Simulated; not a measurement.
# Honeycomb CdO monolayer in a perpendicular field, part 2 of 2

What dipole does a perpendicular field induce in the honeycomb CdO monolayer, and does the gap follow? A positive field points along +c.

Plane-wave DFT, PBE-D3(BJ), built-in PAW.

So far. Step 2 (Relaxing the slab): The lattice constant a goes from 3.680 to 3.658 Å.

## (3) Atoms held, field 0

A sawtooth potential applies the field, turning back in the middle of the vacuum. With the dipole correction the typed value is the field outside the slab. The induced dipole is small, so the SCF threshold is tight.

The cell differs from the one that the last finished run ended in (c 31.000 → 18.000 Å).

Input file input.yaml:

```yaml
crystal:
  lattice:
    - [3.6579251919, 0.0, 0.0]
    - [-1.8289625959, 3.1678561413, 0.0]
    - [0.0, 0.0, 18.0]
  atoms:
    - { symbol: O, position: [0.6666666667, 0.3333333333, 0.5] }
    - { symbol: Cd, position: [0.3333333333, 0.6666666667, 0.5] }
kpoints:
  mp_grid: { grid: [18, 18, 1] }
  band_path:
    path: [[0, 0, 0], [0.5, 0, 0], [0.33333333, 0.33333333, 0], [0, 0, 0]]
    npoints: 16
hamiltonian:
  xc: pbe
  dispersion: d3bj
scf:
  occupations: { method: fermi_dirac, width: 0.02585 }
  convergence: { dr2_threshold: 1.0e-10 }
efield:
  axis: 3
  dipole_correction: true
  ramp_position: 0.97
  ramp_width: 0.06
  amplitude: 0
output:
  dos: { projected: true, e_range: [-6, 5] }
  write_potential: true
  write_density: true
  volumetric_format: npy
  elf: true
```

Launch:

```bash
$ dft run input.yaml --threads 2 --pin off --max-ram 3072MiB --backend cpu --events-out ev --progress --plain --runs-dir out
```

Numbers of over 12 decimals in the logs are rounded to 6 here.

What it wrote:

```text
[...]
Crystal: 2 atoms, lattice volume = 208.580 Å³
Basis set: ecut = 420 eV, 4045 PW (Γ)
Bands: 17, of which v1, the nominal top of the filled ones, is band 13 counted from 1 (12 counted from 0)
Symmetry: 6 space group operations
k-points: 37 of 324 (time reversal used)
[...]
SCF iter   1: F=—  HF=-8821.082099 eV  |F-HF|=—  |Δ(HF+E_count)|=         —  Δρ=1.82e-3  dr2=4.06e-3  ethr=1.77e-3  p=-0.000 e·Å  D=-6.13e-15 V/Å  ΔV_dip=0.00 eV  dr2_dipole=3.43e-11  V_vac-E_F(+/−)=4.39/4.39 eV  ⟨swp⟩=6.3  Hψ=3440  notcnv=0
efield: sawtooth ramp at fractional position 0.9700 (set: `efield.ramp_position`, or a place that a band, a saddle search or an elastic batch's reference lends), width 0.0600; the density the first Hamiltonian is built on has a dipole p = -0.000 e·Å; the dipole correction subtracts the counter field D = -6.13e-15 V/Å, which shifts the + side's vacuum level by +0.00 eV against the − side's; the planar-averaged density in the ramp window peaks in size at 2.8e-6 e/Å³
[...]
SCF iter   2: F=—  HF=-8821.082028 eV  |F-HF|=—  |Δ(HF+E_count)|=   7.03e-5  Δρ=8.95e-4  dr2=9.89e-4  ethr=1.56e-5  p=-0.000 e·Å  D=-3.86e-6 V/Å  ΔV_dip=0.00 eV  dr2_dipole=7.19e-11  V_vac-E_F(+/−)=4.53/4.53 eV  ⟨swp⟩=2.2  Hψ=1259  notcnv=0
[...]
SCF iter   9: F=-8821.082509 eV  HF=-8821.082509 eV  |F-HF|=2.18e-11  |Δ(HF+E_count)|=  2.20e-10  Δρ=8.70e-8  dr2=1.34e-11  ethr=1.00e-12  p=-0.000 e·Å  D=-1.30e-7 V/Å  ΔV_dip=0.00 eV  dr2_dipole=1.02e-13  V_vac-E_F(+/−)=4.61/4.61 eV  ⟨swp⟩=1.5  Hψ=1817  notcnv=0
the search or the solves at the SCF's close seem to have found levels that the self-consistency loop had missed (the run counts 6). By its estimate they hold under 1e-12 electrons; where the run keeps them, the occupations were computed again with them
SCF 1 converged in 9 iterations: F = -8821.082509 eV  dr2 = 1.34e-11
[...]
NSCF: frozen V_eff on 49 k-points
efield: sawtooth ramp at fractional position 0.9700 (kept from the solve that this one continues, or follows in the run), width 0.0600; the density the first Hamiltonian is built on has a dipole p = -0.000 e·Å; the dipole correction subtracts the counter field D = -1.30e-7 V/Å, which shifts the + side's vacuum level by +0.00 eV against the − side's; the planar-averaged density in the ramp window peaks in size at 2.0e-6 e/Å³
[...]
SCF converged after 9 iterations
Free energy (F): -8821.082509 eV
[...]
Internal energy: -8821.082509 eV  (E = F + TS)
E sigma→0 (E₀):  -8821.082509 eV
Fermi energy:    -2.422570 eV
Dipole field:    D = 0.000000 V/Å  (p = 0.000000 e·Å, saw-weighted, corrected)
Work function:   Φ+ = 4.6066 eV   Φ− = 4.6065 eV
Levels:          The Fermi level and band energies are counted from a zero that moves with the ramp; work functions are not
[...]
--- Band table (eV; the first three rows and the last of 37) ---
  k-point 0: bands = [... 9 lower, -9.2596, -4.6274, -2.8394, -2.8394, -2.0342, 1.2292, 2.0024, 2.8350]
  k-point 1: bands = [... 9 lower, -9.2526, -4.5940, -3.0723, -2.8863, -1.8056, 1.2572, 2.0506, 2.8838]
  k-point 2: bands = [... 9 lower, -9.2328, -4.4985, -3.5113, -3.0209, -1.3769, 1.3401, 2.1946, 3.0295]
  k-point 36: bands = [... 9 lower, -8.6189, -6.0867, -5.6923, -3.3917, 3.0162, 3.2744, 4.7112, 5.4520]
```

Wall time 10 s (2 threads of Arm Neoverse V1, shared host); peak memory 0.47 GiB.

In the SCF lines HF is the Harris–Foulkes energy and dr2 the Hartree energy of the density residual, in eV; the loop may stop once dr2 is under the threshold and the program's other checks hold. Hψ counts applications of the Hamiltonian.

Numbers from this step:

```
dipole along the normal            : 3.36e-7 e·Å
gap along the path                 : 0.8052 eV
smallest direct gap along the path : 0.8052 eV
ionisation energy, upper face      : 5.023 eV
electron affinity, upper face      : 4.218 eV
gap, the smaller of path and mesh  : 0.8052 eV
```

Running mean over a fixed 2.7 Å (it still follows the layers) of the planar mean; the ramp of the sawtooth is left out. The electron's electrostatic potential energy less the Fermi level by z:

```csv
z (Å),electron's electrostatic potential energy less the Fermi level (eV)
2.88,4.61
3.31,4.61
3.74,4.61
4.18,4.61
4.61,4.61
5.04,4.60
5.47,4.60
5.90,4.57
6.19,4.53
6.62,4.35
7.06,3.65
7.49,1.88
7.92,-0.334
8.35,-1.72
8.78,-2.15
9.22,-2.15
9.65,-1.72
10.08,-0.334
10.51,1.88
10.94,3.65
11.38,4.35
11.81,4.53
12.10,4.57
12.53,4.60
12.96,4.60
13.39,4.61
13.82,4.61
14.26,4.61
14.69,4.61
15.12,4.61
```

The density of states has structure finer than the step of the table below, so its rows give means over 0.2 eV, whole bins alone (the curve runs from -6 to 2.38 eV). Peaks (eV: height): -3.68: 3.37, -2.00: 3.21, -1.56: 3.38, -1.09: 6.31.

The density of states by energy, zero at the Fermi level of the run, which the smearing sets inside the gap; means over each step:

```csv
energy (eV),density of states (states/eV a cell)
-4.0,0
-3.8,2.07
-3.6,1.71
-3.4,0.958
-3.2,0.960
-3.0,1.03
-2.8,1.06
-2.6,1.09
-2.4,1.19
-2.2,1.72
-2.0,2.79
-1.8,1.96
-1.6,2.32
-1.4,2.39
-1.2,3.79
-1.0,3.16
-0.8,0.678
-0.6,0.611
-0.4,0.202
-0.2,0
0.0,0
0.2,0
0.4,0.0228
0.6,0.122
0.8,0.152
1.0,0.186
1.2,0.216
1.4,0.244
1.6,0.271
1.8,0.295
2.0,0.318
2.2,0.340
```

The projected DOS per atom has structure finer than the step of the table below, so its rows give means over 0.25 eV, whole bins alone (the curve runs from -5.96 to 2.32 eV). Peaks (eV: height): -3.710: 1.53, -2.000: 1.47, -1.640: 1.25, -1.100: 2.70.

Layers: CdO from below. Projected DOS per atom against energy from the Fermi level; means over each step:

energy from the Fermi level (eV), projected DOS per atom (states/eV) and a bar:
```
    -4.25       0.00 
    -4.00       0.13 ##
    -3.75       1.12 ####################
    -3.50       0.59 ##########
    -3.25       0.46 ########
    -3.00       0.50 #########
    -2.75       0.51 #########
    -2.50       0.55 ##########
    -2.25       0.75 #############
    -2.00       1.22 ######################
    -1.75       1.05 ###################
    -1.50       1.04 ###################
    -1.25       1.69 ##############################
    -1.00       1.48 ##########################
    -0.75       0.32 ######
    -0.50       0.22 ####
    -0.25       0.00 
     0.00       0.00 
     0.25       0.00 
     0.50       0.04 #
     0.75       0.07 #
     1.00       0.09 ##
     1.25       0.11 ##
     1.50       0.12 ##
     1.75       0.14 ##
     2.00       0.15 ###
```

Electronic bands along the path, in eV, zero at the Fermi level of the run, which the smearing sets inside the gap:

```csv
point,band 10,band 11,band 12,band 13,band 14,band 15,band 16,band 17
Γ,-6.84,-2.20,-0.42,-0.42,0.39,3.65,4.42,5.26
halfway,-6.72,-2.36,-1.65,-1.19,2.33,4.19,5.39,6.18
M,-6.56,-3.89,-2.00,-1.10,4.53,5.22,5.97,7.60
halfway,-6.40,-3.84,-2.56,-1.04,4.98,5.41,6.32,7.83
K,-6.20,-3.66,-3.27,-0.97,5.44,5.70,7.13,7.87
halfway,-6.69,-2.62,-1.58,-1.52,2.79,4.37,5.71,6.45
Γ,-6.84,-2.20,-0.42,-0.42,0.39,3.65,4.42,5.26
```

Electrostatic potential energy in the ca plane at fractional y = 0.333, with atoms of O within 0.2 Å of it. With pseudopotentials it is smooth inside the atoms' cores, unlike the true potential.

Ten even steps from '0' (-7.5 eV) to '9' (2.9 eV), each cell a mean:
```
99999999999999999999854799999999999999999999
99999999999999999999600299999999999999999999
99999999999999999999400099999999999999999999
99999999999999999999600299999999999999999999
99999999999999999999854789999999999999999999
99999999999999999987521468899999999999999999
99999999999999999887400267899999999999999999
99999999999999999987632478899999999999999999
```
Columns run along c (18.0 Å; values clipped at the 3rd and 97th percentile), rows up along a (3.7 Å). Atoms in or near the plane, at fractional coordinates: O at (0.50, 0.67).

ELF in the ca plane at fractional y = 0.333, with atoms of O within 0.2 Å of it. It is the smooth field of the valence electrons, not physical close to the nuclei.

Values, 5 rows by 16 columns, each cell a mean:
```
0.00 0.00 0.00 0.00 0.00 0.01 0.09 0.48 0.54 0.14 0.01 0.00 0.00 0.00 0.00 0.00
0.00 0.00 0.00 0.00 0.00 0.01 0.19 0.72 0.70 0.29 0.02 0.00 0.00 0.00 0.00 0.00
0.00 0.00 0.00 0.00 0.00 0.01 0.10 0.52 0.57 0.16 0.01 0.00 0.00 0.00 0.00 0.00
0.00 0.00 0.00 0.00 0.00 0.00 0.04 0.14 0.16 0.06 0.01 0.00 0.00 0.00 0.00 0.00
0.00 0.00 0.00 0.00 0.00 0.00 0.04 0.13 0.15 0.05 0.01 0.00 0.00 0.00 0.00 0.00
```
Columns run along c (18.0 Å), rows up along a (3.7 Å). Atoms in or near the plane, at fractional coordinates: O at (0.50, 0.67).

Valence density in the ca plane at fractional y = 0.333, with atoms of O within 0.2 Å of it. It is the smooth field of the valence electrons, not physical close to the nuclei.

Ten steps, logarithmic in the rise over the least value, from '0' (0.0 e/Å³) to '9' (6.6 e/Å³), each cell a mean:
```
00000000000000000001345421000000000000000000
00000000000000000002588631000000000000000000
00000000000000000002699841000000000000000000
00000000000000000002578631000000000000000000
00000000000000000001344320000000000000000000
00000000000000000001233310000000000000000000
00000000000000000001234310000000000000000000
00000000000000000001233210000000000000000000
```
Columns run along c (18.0 Å), rows up along a (3.7 Å). Atoms in or near the plane, at fractional coordinates: O at (0.50, 0.67).

The gap is 0.81 eV, with the valence edge 5.02 eV and the conduction edge 4.22 eV under the upper vacuum level.

## (4) Single point, field 0.1 V/Å

input.yaml, as its differences from that of step 3:

```diff
@@ -24,5 +24,4 @@
   ramp_width: 0.06
-  amplitude: 0
+  amplitude: 0.1
 output:
-  dos: { projected: true, e_range: [-6, 5] }
   write_potential: true
@@ -30,2 +29 @@
   volumetric_format: npy
-  elf: true
```

What it wrote:

```text
[...]
Crystal: 2 atoms, lattice volume = 208.580 Å³
Basis set: ecut = 420 eV, 4045 PW (Γ)
Bands: 17, of which v1, the nominal top of the filled ones, is band 13 counted from 1 (12 counted from 0)
Symmetry: 6 space group operations
k-points: 37 of 324 (time reversal used)
[...]
--- Band table (eV; the first three rows and the last of 37) ---
  k-point 0: bands = [... 9 lower, -9.2602, -4.6282, -2.8401, -2.8401, -2.0354, 1.1894, 1.9045, 2.7427]
  k-point 1: bands = [... 9 lower, -9.2532, -4.5948, -3.0729, -2.8870, -1.8069, 1.2193, 1.9491, 2.7918]
  k-point 2: bands = [... 9 lower, -9.2334, -4.4994, -3.5120, -3.0215, -1.3784, 1.3075, 2.0834, 2.9388]
  k-point 36: bands = [... 9 lower, -8.6195, -6.0874, -5.6930, -3.3924, 3.0085, 3.2798, 4.7046, 5.4355]
[key lines of the parts left out:]
SCF converged after 12 iterations
Free energy (F): -8821.083273 eV
Fermi energy:    -2.423501 eV
Dipole field:    D = 0.013246 V/Å  (p = 0.015268 e·Å, saw-weighted, corrected)
```

It took 11 s on 2 threads; peak memory 0.45 GiB; 22 s of CPU time.

The dipole is 0.0153 e·Å, and the gap 0.805 eV.

## (5) Single point, field -0.1 V/Å

input.yaml, as its differences from that of step 4:

```diff
@@ -24,3 +24,3 @@
   ramp_width: 0.06
-  amplitude: 0.1
+  amplitude: -0.1
 output:
```

What it wrote:

```text
[...]
Crystal: 2 atoms, lattice volume = 208.580 Å³
Basis set: ecut = 420 eV, 4045 PW (Γ)
Bands: 17, of which v1, the nominal top of the filled ones, is band 13 counted from 1 (12 counted from 0)
Symmetry: 6 space group operations
k-points: 37 of 324 (time reversal used)
[...]
--- Band table (eV; the first three rows and the last of 37) ---
  k-point 0: bands = [... 9 lower, -9.2602, -4.6282, -2.8401, -2.8401, -2.0354, 1.1894, 1.9045, 2.7427]
  k-point 1: bands = [... 9 lower, -9.2532, -4.5948, -3.0729, -2.8870, -1.8069, 1.2193, 1.9491, 2.7919]
  k-point 2: bands = [... 9 lower, -9.2334, -4.4994, -3.5120, -3.0215, -1.3784, 1.3075, 2.0834, 2.9388]
  k-point 36: bands = [... 9 lower, -8.6195, -6.0874, -5.6930, -3.3924, 3.0085, 3.2798, 4.7046, 5.4355]
[key lines of the parts left out:]
SCF converged after 12 iterations
Free energy (F): -8821.083273 eV
Fermi energy:    -2.423501 eV
Dipole field:    D = -0.013246 V/Å  (p = -0.015268 e·Å, saw-weighted, corrected)
```

Elapsed: 11 s, on 2 threads; peak memory 0.45 GiB; 22 s of CPU time.

The dipole is -0.0153 e·Å, and the gap 0.805 eV.

## (6) Response, atoms held

This step: plane-wave DFT, PBE-D3(BJ), built-in PAW; response to a field along the normal, atoms held.

The dipoles give the slope, and the difference of two potentials shows where the field is screened.

This step gave:

| Item | Value |
| --- | --- |
| equivalent conductor thickness p/(ε₀AE) | 2.384 Å |
| distance between the outer atoms | 0 Å |

Dipole of the cell against applied field:

```csv
applied field (V/Å),dipole of the cell (e·Å)
-0.1000,-0.0153
0.0000,3.4e-7
0.1000,0.0153
```

Local field over the applied field, running mean. From the potentials at -0.1 and 0.1 V/Å; running mean over 2.5 Å. The local field over applied field by z:

z (Å), local field over applied field and a bar from the least value:
```
     4.03      0.999 ##############################
     4.32      0.999 ##############################
     4.75      0.997 ##############################
     5.04      0.994 ##############################
     5.47      0.986 #############################
     5.76      0.976 #############################
     6.05      0.958 ############################
     6.48      0.908 ##########################
     6.77      0.851 ########################
     7.06      0.772 #####################
     7.49      0.623 ###############
     7.78      0.523 ###########
     8.21      0.379 #####
     8.50      0.299 ##
     8.78      0.249 
     9.22      0.249 
     9.50      0.299 ##
     9.79      0.379 #####
    10.22      0.523 ###########
    10.51      0.623 ###############
    10.94      0.772 #####################
    11.23      0.851 ########################
    11.52      0.908 ##########################
    11.95      0.958 ############################
    12.24      0.976 #############################
    12.53      0.986 #############################
    12.96      0.994 ##############################
    13.25      0.997 ##############################
    13.68      0.999 ##############################
    13.97      0.999 ##############################
```

Electrons, planar mean, per unit field. Induced electron density against z:

z (Å), induced electron density (e/Å³ per V/Å) and a bar from the least value:
```
      4.5    0.00001 ###############
      5.0    0.00002 ###############
      5.5    0.00007 ###############
      6.0    0.00019 ################
      6.5    0.00048 #################
      7.0    0.00118 ###################
      7.5    0.00255 #########################
      8.0    0.00398 ##############################
      8.5    0.00176 ######################
      9.0    0.00000 ###############
      9.5   -0.00176 ########
     10.0   -0.00398 
     10.5   -0.00255 #####
     11.0   -0.00118 ###########
     11.5   -0.00048 #############
     12.0   -0.00019 ##############
     12.5   -0.00007 ###############
     13.0   -0.00002 ###############
     13.5   -0.00001 ###############
```

The smaller of the gaps on the path and on the k-mesh, counted as 0 under 0.03 eV. The gap stays at 0.805 eV for applied field from -0.1 to 0.1 V/Å.

By hand: between -0.1 and 0.1 V/Å the dipole changes by 0.03054 e·Å, a slope of 0.1527 e·Å²/V. A perfect conductor of thickness t has p = ε₀AEt, so t = 180.95 × 0.1527 / 11.588 = 2.38 Å (e/ε₀ = 180.95 V·Å, A in Å²).

The induced dipole is that of a conductor 2.38 Å thick.

## (7) Outcome

```json
{
 "gap without field": "0.805 eV",
 "ionisation energy, upper face": "5.02 eV",
 "electron affinity, upper face": "4.22 eV",
 "equivalent conductor thickness, atoms held": "2.38 Å"
}
```

**Reading.** The induced dipole equals that of a perfect conductor 2.38 Å thick, for a flat layer of atoms; an out-of-plane ε follows only once a thickness t is chosen, by 1 − 1/ε = 2.38 Å / t. The gap stays within 0.01 eV of 0.81 eV over the fields run, up to 0.1 V/Å in size. Semilocal functionals give gaps that are too small, and excitons are not included. Spin-orbit coupling is left out, which matters for the bands of elements this heavy.

[Logs are printed without paths, hosts, clocks, repeated set-up lines and the standing remarks that a program may print on its own settings, such as how far it seeks lower states.]

[Hosts, paths, dates, database ids (printed as entryN), source tags and the programs' standing remarks are cut or masked in the printed files.]

[Maps of the electrostatic potential energy from the program leave out the sawtooth potential of an applied field or a dipole correction, so their vacuum need not be flat; planar profiles and work functions include it.]

[The density of states shown here was stored with 400 of the rows of the run's finer table, so its peaks can read low, often by over a quarter, or be missed, and its means over a window can be off by a tenth or more.]
